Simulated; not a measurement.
**CsSnH3 (model cell, started as cubic perovskite with Sn in the octahedra): from the cell to its phonons**

It takes space group Pm-3m (No. 221, cubic). Conventional cell: a = 4.404 Å, b = 4.404 Å, c = 4.404 Å, α = 90.00°, β = 90.00°, γ = 90.00°. Nearest to Cs lie 12 H at 3.11 Å. Sn has 6 H at 2.20 Å nearest. Nearest to H lie 2 Sn at 2.20 Å and 4 Cs at 3.11 Å and 8 H at 3.11 Å. Farther neighbours are not listed.

```xyz
5
Lattice="4.4041 0.0000 0.0000 0.0000 4.4041 0.0000 0.0000 0.0000 4.4041" Properties=species:S:1:pos:R:3 pbc="T T T"
Cs    0.0000    0.0000    0.0000
Sn    2.2021    2.2021    2.2021
H     2.2021    2.2021    0.0000
H     2.2021    0.0000    2.2021
H     0.0000    2.2021    2.2021
```

```
method                                                  : DFT PBEsol, scalar-relativistic, plane waves, PAW
program                                                 : unnamed code
settings of one run                                     : cutoff 420 eV, 8×8×8 k-mesh, 4×4×4 q-mesh, Methfessel-Paxton occupations, smearing width 0.2 eV
cost                                                    : 5 runs, 3.8 min in all on 8 threads of Arm Neoverse V2, shared host (the runs of this entry)
notes                                                   : The structure was built from a prototype and need not be the compound’s stable phase. The program’s warnings: eigensolver not converged and vibrations at or below zero. With no gap, or one that is small against the smearing, the frequencies hang on the k mesh and the smearing, most of all near Kohn anomalies. Spin-orbit coupling is left out, which can matter for the heavy elements here. A phonon run warned that its eigensolver left some bands unconverged in a pass. The starting cell was built on a prototype and not taken from a measurement, so the phase need not exist. These are harmonic frequencies at zero temperature: anharmonic shifts, linewidths and thermal expansion are left out.
space group after relaxation (within 0.01 Å)            : Pm-3m
volume per atom                                         : 17.1 Å³
electronic character                                    : no gap on this mesh
highest optical mode at the zone centre (no LO-TO term) : 626 cm⁻¹
lowest optical zone-centre mode                         : -1375 cm⁻¹
lowest mode on the q mesh (acoustic modes at Γ apart)   : -1391 cm⁻¹
highest frequency on the path or at a solved wavevector : 946 cm⁻¹
imaginary modes on the 4×4×4 q mesh                     : yes
```

Modes are clearly imaginary (beyond 10i cm⁻¹) at 6 of the 10 irreducible wavevectors, most at q = (0, -0.5, -0.5) (1390.7i cm⁻¹), so this structure is not a minimum of the energy. The optical modes at Γ span -1375 to 626 cm⁻¹ (negative means imaginary).

[Logs are printed without paths, hosts, clocks, repeated set-up lines and the standing remarks that a program may print on its own settings, such as how far it seeks lower states.]

[Hosts, paths, dates, database ids (printed as entryN), source tags and the programs' standing remarks are cut or masked in the printed files.]
